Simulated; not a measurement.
# 5-layer 1T-NiS2 (AA) in a perpendicular field

Aim: how the 5-layer 1T-NiS2 (AA) screens a field along its normal, and what the field does to its bands. A positive field points along +c.

Method: plane-wave DFT, PBE-D3(BJ), built-in PAW.

## (1) The starting structure

The cell holds 15 atoms: 10 S and 5 Ni. Cell: a = 3.350 Å, b = 3.350 Å, c = 75.387 Å, α = 90.0°, β = 90.0°, γ = 120.0°. Regions: layer 1: 1T-NiS2, 3 atoms (2 S and 1 Ni); layer 2: 1T-NiS2, 3 atoms (2 S and 1 Ni); layer 3: 1T-NiS2, 3 atoms (2 S and 1 Ni); layer 4: 1T-NiS2, 3 atoms (2 S and 1 Ni); layer 5: 1T-NiS2, 3 atoms (2 S and 1 Ni). Vacuum lies along c.

As a file:

```cif
data_structure
_symmetry_space_group_name_H-M 'P 1'
_symmetry_Int_Tables_number 1
_cell_length_a 3.3500
_cell_length_b 3.3500
_cell_length_c 75.3871
_cell_angle_alpha 90.000
_cell_angle_beta 90.000
_cell_angle_gamma 120.000
_cell_volume 732.68
loop_
_atom_site_label
_atom_site_type_symbol
_atom_site_fract_x
_atom_site_fract_y
_atom_site_fract_z
_atom_site_occupancy
S1 S 0.66667 0.33333 0.35285 1
Ni2 Ni 0.00000 0.00000 0.36636 1
S3 S 0.33333 0.66667 0.37987 1
S4 S 0.66667 0.33333 0.41967 1
Ni5 Ni 0.00000 0.00000 0.43318 1
S6 S 0.33333 0.66667 0.44669 1
S7 S 0.66667 0.33333 0.48649 1
Ni8 Ni 0.00000 0.00000 0.50000 1
S9 S 0.33333 0.66667 0.51351 1
S10 S 0.66667 0.33333 0.55331 1
Ni11 Ni 0.00000 0.00000 0.56682 1
S12 S 0.33333 0.66667 0.58033 1
S13 S 0.66667 0.33333 0.62013 1
Ni14 Ni 0.00000 0.00000 0.63364 1
S15 S 0.33333 0.66667 0.64715 1
```

## (2) Relaxation

The starting cell is a guess, so the in-plane lattice and the atoms are relaxed first, with the slab cut off from its images along the normal.

File input.yaml:

```yaml
crystal:
  lattice:
    - [3.35, 0.0, 0.0]
    - [-1.675, 2.9011851027, 0.0]
    - [0.0, 0.0, 75.3870636915]
  atoms:
    - { symbol: S, position: [0.6666666667, 0.3333333333, 0.3528456833] }
    - { symbol: Ni, position: [0.0, 0.0, 0.3663586963] }
    - { symbol: S, position: [0.3333333333, 0.6666666667, 0.3798717092] }
    - { symbol: S, position: [0.6666666667, 0.3333333333, 0.4196663352] }
    - { symbol: Ni, position: [0.0, 0.0, 0.4331793481] }
    - { symbol: S, position: [0.3333333333, 0.6666666667, 0.4466923611] }
    - { symbol: S, position: [0.6666666667, 0.3333333333, 0.486486987] }
    - { symbol: Ni, position: [0.0, 0.0, 0.5] }
    - { symbol: S, position: [0.3333333333, 0.6666666667, 0.513513013] }
    - { symbol: S, position: [0.6666666667, 0.3333333333, 0.5533076389] }
    - { symbol: Ni, position: [0.0, 0.0, 0.5668206519] }
    - { symbol: S, position: [0.3333333333, 0.6666666667, 0.5803336648] }
    - { symbol: S, position: [0.6666666667, 0.3333333333, 0.6201282908] }
    - { symbol: Ni, position: [0.0, 0.0, 0.6336413037] }
    - { symbol: S, position: [0.3333333333, 0.6666666667, 0.6471543167] }
  periodic: [true, true, false]
kpoints:
  mp_grid: { grid: [12, 12, 1] }
hamiltonian:
  xc: pbe
  dispersion: d3bj
scf:
  occupations: { method: fermi_dirac, width: 0.05 }
  convergence: { dr2_threshold: 1.0e-09 }
relax:
  f_tol: 0.004
  max_steps: 90
  cell: {}
output:
  write_potential: true
  write_density: true
  volumetric_format: npy
```

Command:

```bash
$ dft run input.yaml --threads 4 --pin off --max-ram 8192MiB --backend cpu --events-out ev --progress --plain --runs-dir out
```

Numbers of over 12 decimals in the logs are rounded to 6 here.

The log of the run:

```text
Warning: relax.cell: scf.convergence.dr2_threshold = 1e-9 eV is looser than the 1.44786656848e-10 eV advised for a relaxation that steers and ends on the stress (1e-10 eV for each atom of the cell: 15, times the square of relax.cell.stress_2d_tol = 0.05 N/m over 32.2 Å (the atoms' height at the walk's start and 5 Å past either face), 1.553e-2 GPa, over a crystal's default 0.05). What an SCF threshold leaves in a stress goes as its square root, and in the free energy as the threshold itself, and one threshold admits the most on a small cell: [figures from the program's tests cut] Set scf.convergence.dr2_threshold to 1.44786656848e-10 eV or tighter. [rest of the remark cut]
Engine: dft, aarch64-unknown-linux-gnu
Pseudopotentials: kind: paw
Pseudopotential: S, paw, valence charge 6, recommended cutoff 420 eV (normal), S.paw
Pseudopotential: Ni, paw, valence charge 18, recommended cutoff 420 eV (normal), Ni.paw
Functional definition: PBE
  parameter kappa = 0.804
  parameter beta = 0.066725
  exchange = pbe_x(kappa = kappa, mu = beta*pi^2/3)
  correlation = pbe_c(beta = beta)
Crystal: 15 atoms, lattice volume = 732.685 Å³
Basis set: ecut = 420 eV, 14507 PW (Γ), exchange–correlation on 48×48×1024 points (8 copies of the dense FFT grid, shifted against one another)
Bands: 90, of which v1, the nominal top of the filled ones, is band 75 counted from 1 (74 counted from 0)
Symmetry: 12 space group operations
Space group: P-3m1 (ITA 164), of the structure as read, at distance tolerance 9.0e-5 Å
k-points: 19 of 144
Non-local potential: S, projectors of the file, l = 0: 2, l = 1: 2, l = 2: 2
Non-local potential: Ni, projectors of the file, l = 0: 3, l = 1: 2, l = 2: 3, l = 3: 1
PAW form: soft (Blöchl's): semilocal exchange-correlation on the pseudo side does not see the compensation charge
PAW one-centre angular grid: S, 110 points (default); XC on 64 Gauss nodes
PAW one-centre angular grid: Ni, 590 points (default); XC on 64 Gauss nodes
Initial density: superposition of atomic densities (neutral atoms: chi_scale 0, normalization atom), corrected by the library's trained network
Initial wavefunctions: pseudopotential atomic-orbital guess
Functional: x = pbe(κ = 0.804, μ = 0.219515), c = pbe(β = 0.066725)
SCF iter   1: F=—  HF=-38226.225312 eV  |F-HF|=—  |Δ(HF+E_count)|=         —  Δρ=3.28e-3  dr2=3.79e-1  ethr=1.77e-3  ⟨swp⟩=16.1  Hψ=11638  notcnv=0  defer=10
preconditioner: auto → LDOS  [metal: Δε(μ)=0.041 eV  Ē_g=8.126 eV  σ=0.050 eV  W_gap=0.20  n_scr=50 (ndim 8)  ℏωp=14.4 eV  f_vac=0.662  D(μ)=4.49/eV (n_scr^D=24)  β→1.0]
SCF iter   2: F=—  HF=-38226.227005 eV  |F-HF|=—  |Δ(HF+E_count)|=   1.69e-3  Δρ=3.71e-3  dr2=8.81e-2  ethr=2.52e-4  ⟨swp⟩=3.9  Hψ=3186  notcnv=0  defer=19
SCF iter   3: F=—  HF=-38226.223905 eV  |F-HF|=—  |Δ(HF+E_count)|=   3.10e-3  Δρ=2.17e-3  dr2=3.33e-2  ethr=5.87e-5  ⟨swp⟩=2.9  Hψ=3408  notcnv=0  defer=19
SCF iter   4: F=—  HF=-38226.222125 eV  |F-HF|=—  |Δ(HF+E_count)|=   1.78e-3  Δρ=5.40e-4  dr2=3.91e-3  ethr=2.22e-5  ⟨swp⟩=2.9  Hψ=2726  notcnv=0  defer=20
SCF iter   5: F=—  HF=-38226.222100 eV  |F-HF|=—  |Δ(HF+E_count)|=   2.47e-5  Δρ=9.90e-5  dr2=3.21e-4  ethr=2.61e-6  ⟨swp⟩=2.2  Hψ=2489  notcnv=0  defer=19
SCF iter   6: F=—  HF=-38226.222175 eV  |F-HF|=—  |Δ(HF+E_count)|=   7.48e-5  Δρ=5.31e-5  dr2=2.19e-5  ethr=2.14e-7  ⟨swp⟩=3.6  Hψ=3752  notcnv=0  defer=19
SCF iter   7: F=—  HF=-38226.221933 eV  |F-HF|=—  |Δ(HF+E_count)|=   2.42e-4  Δρ=2.57e-5  dr2=6.54e-6  ethr=1.46e-8  ⟨swp⟩=2.6  Hψ=3060  notcnv=0  defer=19
SCF iter   8: F=—  HF=-38226.221921 eV  |F-HF|=—  |Δ(HF+E_count)|=   1.17e-5  Δρ=9.23e-6  dr2=8.24e-7  ethr=4.36e-9  ⟨swp⟩=2.2  Hψ=2530  notcnv=0  defer=19
SCF iter   9: F=—  HF=-38226.221922 eV  |F-HF|=—  |Δ(HF+E_count)|=   3.66e-7  Δρ=3.40e-6  dr2=2.01e-7  ethr=5.50e-10  ⟨swp⟩=2.9  Hψ=3082  notcnv=0  defer=19
SCF iter  10: F=—  HF=-38226.221922 eV  |F-HF|=—  |Δ(HF+E_count)|=   4.36e-7  Δρ=1.33e-6  dr2=2.96e-8  ethr=1.34e-10  ⟨swp⟩=2.3  Hψ=2753  notcnv=0  defer=19
SCF iter  11: F=—  HF=-38226.221922 eV  |F-HF|=—  |Δ(HF+E_count)|=   6.10e-8  Δρ=8.29e-7  dr2=6.38e-9  ethr=1.97e-11  ⟨swp⟩=2.5  Hψ=2676  notcnv=0  defer=19
SCF iter  12: F=-38226.221922 eV  HF=-38226.221922 eV  |F-HF|=8.16e-9  |Δ(HF+E_count)|=   1.92e-8  Δρ=1.15e-7  dr2=2.01e-10  ethr=1.00e-12  ⟨swp⟩=8.9  Hψ=14181  notcnv=0
SCF 1 converged in 12 iterations: F = -38226.221922 eV  dr2 = 2.01e-10
  greatest PAW one-centre occupation: 1.000 electrons in one spin orbital (limit 2), on the Ni atom at site 7 (counted from 0), in its partial waves of l = 1
relax step   1: F+E_penalty+E_count = -38226.22192213 eV  Δ(F+E_penalty+E_count) = +0.000e0 eV  max|allowed force component| = 1.971e0 eV/Å  Δτ_max = 0.0000 Å  P = +22.537 N/m  Ω = 732.685 Å³  fix = [c, alpha, beta]  reactions: c +0.000 N/m  (12 SCF iters, accepted)
Crystal: 15 atoms, lattice volume = 715.059 Å³
Basis set: ecut = 420 eV, 14219 PW (Γ), exchange–correlation on 48×48×1024 points (8 copies of the dense FFT grid, shifted against one another)
Initial density: handed on by an earlier stage of this run
Initial wavefunctions: those handed on with the density
iter 1 solved again at ethr=1.51e-4 eV; its pass at ethr=3.10e-3 eV (dr2=2.26e-1 eV) is discarded
SCF iter   1: F=—  HF=-38227.517249 eV  |F-HF|=—  |Δ(HF+E_count)|=         —  Δρ=9.97e-3  dr2=2.34e-1  ethr=1.51e-4  ⟨swp⟩=3.9  Hψ=10783  notcnv=0
preconditioner: auto → LDOS  [metal: Δε(μ)=0.048 eV  Ē_g=7.902 eV  σ=0.050 eV  W_gap=0.24  n_scr=50 (ndim 8)  ℏωp=14.6 eV  f_vac=0.660  D(μ)=5.26/eV (n_scr^D=26)  β→1.0]
SCF iter   2: F=—  HF=-38227.538221 eV  |F-HF|=—  |Δ(HF+E_count)|=   2.10e-2  Δρ=3.20e-3  dr2=7.07e-2  ethr=1.51e-4  ⟨swp⟩=3.5  Hψ=2881  notcnv=0
SCF iter   3: F=—  HF=-38227.533650 eV  |F-HF|=—  |Δ(HF+E_count)|=   4.57e-3  Δρ=2.74e-3  dr2=5.81e-2  ethr=4.71e-5  ⟨swp⟩=3.9  Hψ=4181  notcnv=0  defer=2
SCF iter   4: F=—  HF=-38227.528202 eV  |F-HF|=—  |Δ(HF+E_count)|=   5.45e-3  Δρ=1.10e-3  dr2=1.12e-2  ethr=3.87e-5  ⟨swp⟩=2.1  Hψ=2208  notcnv=0  defer=5
SCF iter   5: F=—  HF=-38227.527529 eV  |F-HF|=—  |Δ(HF+E_count)|=   6.74e-4  Δρ=1.58e-4  dr2=1.69e-4  ethr=7.44e-6  ⟨swp⟩=2.1  Hψ=2610  notcnv=0  defer=5
SCF iter   6: F=—  HF=-38227.527545 eV  |F-HF|=—  |Δ(HF+E_count)|=   1.61e-5  Δρ=1.24e-4  dr2=1.07e-4  ethr=1.13e-7  ⟨swp⟩=3.3  Hψ=4042  notcnv=0  defer=5
SCF iter   7: F=—  HF=-38227.527537 eV  |F-HF|=—  |Δ(HF+E_count)|=   7.76e-6  Δρ=7.88e-5  dr2=5.10e-5  ethr=7.14e-8  ⟨swp⟩=1.4  Hψ=1877  notcnv=0  defer=5
[...]
relax step   8: F+E_penalty+E_count = -38227.95688354 eV  Δ(F+E_penalty+E_count) = -6.574e-3 eV  max|allowed force component| = 5.460e-2 eV/Å  Δτ_max = 0.1953 Å  P = -0.292 N/m  Ω = 737.588 Å³  energy of the carried Pulay correction = -2.706e-4 eV  fix = [c, alpha, beta]  reactions: c -0.000 N/m  (12 SCF iters, accepted)
relax step   9: F+E_penalty+E_count = -38227.96210474 eV  Δ(F+E_penalty+E_count) = -5.221e-3 eV  max|allowed force component| = 2.513e-2 eV/Å  Δτ_max = 0.0752 Å  P = -0.003 N/m  Ω = 736.800 Å³  energy of the carried Pulay correction = -2.273e-4 eV  fix = [c, alpha, beta]  reactions: c -0.000 N/m  (12 SCF iters, accepted)
relax step  10: F+E_penalty+E_count = -38227.96288390 eV  Δ(F+E_penalty+E_count) = -7.792e-4 eV  max|allowed force component| = 2.309e-3 eV/Å  Δτ_max = 0.0141 Å  P = -0.022 N/m  Ω = 736.403 Å³  energy of the carried Pulay correction = -2.054e-4 eV  fix = [c, alpha, beta]  reactions: c -0.000 N/m  (11 SCF iters, accepted)
Initial wavefunctions: pseudopotential atomic-orbital guess (no wavefunctions were taken with the density)
iter 1 solved again at ethr=5.32e-7 eV; its pass at ethr=3.10e-3 eV (dr2=7.97e-4 eV) is discarded
SCF iter   1: F=—  HF=-38227.957871 eV  |F-HF|=—  |Δ(HF+E_count)|=         —  Δρ=9.56e-5  dr2=1.45e-6  ethr=5.32e-7  ⟨swp⟩=4.9  Hψ=18543  notcnv=0
eigensolver tolerance schedule: the retry pair's looser diagonalisation over-reported the residual by 549.29 of it (diagonalisation noise at 0.10 of the residual, at the tolerance the schedule requests for it); recorded, not acted on — ethr = c·dr2/N_el stays at c = 1.0e-1
preconditioner: auto → LDOS  [metal: Δε(μ)=0.024 eV  Ē_g=7.864 eV  σ=0.050 eV  W_gap=0.12  n_scr=50 (ndim 8)  ℏωp=14.4 eV  f_vac=0.689  D(μ)=7.57/eV (n_scr^D=32)  β→1.0]
SCF iter   2: F=—  HF=-38227.963049 eV  |F-HF|=—  |Δ(HF+E_count)|=   5.18e-3  Δρ=7.40e-6  dr2=5.71e-7  ethr=9.66e-10  ⟨swp⟩=5.1  Hψ=6734  notcnv=0  defer=7
SCF iter   3: F=—  HF=-38227.963044 eV  |F-HF|=—  |Δ(HF+E_count)|=   4.77e-6  Δρ=3.58e-6  dr2=1.31e-7  ethr=3.81e-10  ⟨swp⟩=2.2  Hψ=2641  notcnv=0  defer=7
SCF iter   4: F=—  HF=-38227.963048 eV  |F-HF|=—  |Δ(HF+E_count)|=   3.72e-6  Δρ=1.42e-6  dr2=1.14e-8  ethr=8.74e-11  ⟨swp⟩=2.9  Hψ=3437  notcnv=0  defer=7
SCF iter   5: F=—  HF=-38227.963048 eV  |F-HF|=—  |Δ(HF+E_count)|=   1.47e-7  Δρ=4.66e-7  dr2=1.35e-9  ethr=7.58e-12  ⟨swp⟩=3.1  Hψ=3471  notcnv=0  defer=7
SCF iter   6: F=-38227.963048 eV  HF=-38227.963048 eV  |F-HF|=1.12e-8  |Δ(HF+E_count)|=   4.27e-8  Δρ=1.64e-7  dr2=3.44e-10  ethr=1.00e-12  ⟨swp⟩=20.0  Hψ=14429  notcnv=0
SCF 11 converged in 6 iterations: F = -38227.963048 eV  dr2 = 3.44e-10
relax step  11: F+E_penalty+E_count = -38227.96304821 eV  Δ(F+E_penalty+E_count) = -1.643e-4 eV  max|allowed force component| = 2.334e-3 eV/Å  Δτ_max = 0.0000 Å  P = -0.035 N/m  Ω = 736.403 Å³  fix = [c, alpha, beta]  reactions: c -0.000 N/m  stress off target by 3.46e-2 N/m on what of the cell is left free  SCF on the basis re-selected at this cell (its energy is not comparable with the rows above)  (6 SCF iters)
basis re-selected at this cell: Δ(F+E_penalty+E_count) = -1.643e-4 eV, ΔP = -0.013 N/m vs the last step (what re-selecting the basis moved, of the pressure what is left beyond the Pulay correction that the steps carried, after the strain that the cell walked since its last selection, with what the two solves' SCF thresholds leave and, on support functions, any second-order correction that the steps lacked; it is no m [...]
WARN: The output density's exchange-correlation potential varies sharply where the density is thin. Do not read a vacuum level from v_tot or v_xc, or from such a field of the output density. On a cell that repeats whose density bears no net charge and no dipole along the vacuum's axis use v_es (v_loc + v_h of the components); under efield.dipole_correction with no amplitude use v_es + v_field, which holds any externa [...]
SCF converged after 6 iterations
Free energy (F): -38227.963048 eV
Harris-Foulkes:  -38227.963048 eV  (|F-HF|=1.12e-8)
Internal energy: -38227.903344 eV  (E = F + TS)
E sigma→0 (E₀):  -38227.933196 eV
Entropy (-TS):   -0.059704 eV (-3.980 meV/atom)
Fermi energy:    -5.528105 eV
--- Per-component energies (eV) ---
  E_band       = -4383.280174
  E_kinetic    = 2476.866028
  E_local      = -2425095.482905  (includes V_loc(G=0)·N_el)
  E_nonlocal   = 3447.054531
  E_hartree    = 1209428.976102
  E_xc         = -1397.102901
  E_vxc        = -1424.603971  (∫ρ·V_xc dr)
  E_paw        = -14134.659285  (= ΣΔE_a)
  E_vpaw       = -2645.065488  (= ΣTr[D̂ρ^β])
  E_aug_tail   = 0.002537  (compensation charges beyond the density's cutoff)
  E_ewald      = 1187051.946353
  E_disp       = -5.503805  (pairwise vdW)
  E_smearing   = -0.059704  (= −TS)
  E_closure    = 0.000000  (closes the sum)
  Σ components = -38227.963048   (vs F -38227.963048, Δ=0.00e0)
--- Forces (eV/Å), atoms counted from 1 ---
  atom   1  S      0.00000000     0.00000000    -0.00003595
  atom   2  Ni     0.00000000     0.00000000    -0.00009233
  atom   3  S     -0.00000000    -0.00000000    -0.00119142
  atom   4  S      0.00000000     0.00000000     0.00233413
  atom   5  Ni     0.00000000     0.00000000     0.00057858
  atom   6  S     -0.00000000    -0.00000000     0.00032366
  atom   7  S      0.00000000     0.00000000     0.00165535
  atom   8  Ni     0.00000000     0.00000000     0.00000000
  atom   9  S     -0.00000000     0.00000000    -0.00165535
  atom  10  S      0.00000000     0.00000000    -0.00032366
  atom  11  Ni    -0.00000000    -0.00000000    -0.00057858
  atom  12  S     -0.00000000    -0.00000000    -0.00233413
  atom  13  S      0.00000000     0.00000000     0.00119142
  atom  14  Ni    -0.00000000    -0.00000000     0.00009233
  atom  15  S     -0.00000000    -0.00000000     0.00003595
  max |Σ_I F_I| component: 4.48e-18 eV/Å
--- 2D stress c σ (N/m, compression-positive) ---
       -0.034631      -0.000000       0.000000
       -0.000000      -0.034631       0.000000
        0.000000       0.000000      -0.000000
  P = ½ c Tr σ = -0.0346 N/m
--- Band table (eV; the first three rows and the last of 19) ---
  k-point 0: bands = [... 71 lower, -5.9576, -5.3630, -4.7110, -4.6016, -4.6016, -4.3839, -4.3839, -4.1866, ... 11 higher]
  k-point 1: bands = [... 71 lower, -5.5593, -5.2527, -5.1129, -4.8182, -4.6972, -4.5033, -4.4502, -4.3812, ... 11 higher]
  k-point 2: bands = [... 71 lower, -6.1741, -5.9165, -5.5817, -5.2051, -4.8888, -4.8663, -4.7275, -4.6069, ... 11 higher]
  k-point 18: bands = [... 71 lower, -7.2297, -7.2297, -7.1075, -7.1075, -5.6792, -5.6792, -5.3007, -5.3007, ... 11 higher]
  the weakly bound empty levels are not read free of the cell's end (no_gap_told)
--- Relaxed structure (10 steps of the walk, 10 accepted, 1 SCFs on fresh bases) ---
  F+E_penalty+E_count = -38227.96304821 eV   max|allowed force component| = 2.334e-3 eV/Å   (the final SCF, on the basis selected at the relaxed cell)
  cell:  # Å, volume = 736.4035 Å³
    - [3.358491, 0, 0]
    - [-1.679246, 2.908539, 0]
    - [0, 0, 75.3870636915]
  atoms:
    - { symbol: S, position: [0.666667, 0.333333, 0.366369] }
    - { symbol: Ni, position: [0, 0, 0.381918] }
    - { symbol: S, position: [0.333333, 0.666667, 0.397038] }
    - { symbol: S, position: [0.666667, 0.333333, 0.425693] }
    - { symbol: Ni, position: [0, 0, 0.440952] }
    - { symbol: S, position: [0.333333, 0.666667, 0.456318] }
    - { symbol: S, position: [0.666667, 0.333333, 0.484665] }
    - { symbol: Ni, position: [0, 0, 0.500000] }
    - { symbol: S, position: [0.333333, 0.666667, 0.515335] }
    - { symbol: S, position: [0.666667, 0.333333, 0.543682] }
    - { symbol: Ni, position: [0, 0, 0.559048] }
    - { symbol: S, position: [0.333333, 0.666667, 0.574307] }
    - { symbol: S, position: [0.666667, 0.333333, 0.602962] }
    - { symbol: Ni, position: [0, 0, 0.618082] }
    - { symbol: S, position: [0.333333, 0.666667, 0.633631] }
```

The job ended after 5 min (4 threads of Arm Neoverse V1, shared host; peak memory 2.3 GiB).

This run has no spin polarisation, although Ni can carry a moment.

Relaxation path:

| step | energy less that of the first step (eV) | largest force component (eV/Å) | volume (Å³) |
| --- | --- | --- | --- |
| 1 | 0.0000 | 1.9715 | 732.68 |
| 2 | -1.3054 | 0.5869 | 715.06 |
| 3 | -1.5036 | 0.1227 | 722.19 |
| 4 | -1.5701 | 0.0667 | 726.62 |
| 5 | -1.6358 | 0.0736 | 729.47 |
| 6 | -1.6957 | 0.0500 | 731.42 |
| 7 | -1.7284 | 0.0288 | 733.05 |
| 8 | -1.7350 | 0.0546 | 737.59 |
| 9 | -1.7402 | 0.0251 | 736.80 |
| 10 | -1.7410 | 0.0023 | 736.40 |
| 11* | -1.7411 | 0.0023 | 736.40 |

Relaxation steps marked * repeat the geometry before them on a plane-wave basis chosen anew for their cell, so energy and pressure can jump there.

The run keeps the 12 symmetry operations that it works with, so distortions that break them were not tested.

| cell as run | before | after | change |
| --- | --- | --- | --- |
| a (Å) | 3.350 | 3.358 | +0.3 % |
| b (Å) | 3.350 | 3.358 | +0.3 % |

The atoms that moved most (Å, along periodic axes as changes of fractional coordinates times the final cell, across vacuum about the mean position):

| atom | dx | dy | dz | length |
| --- | --- | --- | --- | --- |
| S3 | 0.000 | 0.000 | 1.294 | 1.294 |
| S13 | 0.000 | 0.000 | -1.294 | 1.294 |
| Ni14 | 0.000 | 0.000 | -1.173 | 1.173 |
| Ni2 | 0.000 | 0.000 | 1.173 | 1.173 |
| S15 | 0.000 | 0.000 | -1.019 | 1.019 |
| S1 | 0.000 | 0.000 | 1.019 | 1.019 |
| S10 | 0.000 | 0.000 | -0.726 | 0.726 |
| S6 | 0.000 | 0.000 | 0.726 | 0.726 |

Numbers from this step:

| Item | Value |
| --- | --- |
| energy at zero smearing | -38227.9332 eV |

The lattice constant a goes from 3.350 to 3.358 Å.

(Continued in part 2 of 2.)

[Logs are printed without paths, hosts, clocks, repeated set-up lines and the standing remarks that a program may print on its own settings, such as how far it seeks lower states.]

[Hosts, paths, dates, database ids (printed as entryN), source tags and the programs' standing remarks are cut or masked in the printed files.]

[Maps of the electrostatic potential energy from the program leave out the sawtooth potential of an applied field or a dipole correction, so their vacuum need not be flat; planar profiles and work functions include it.]
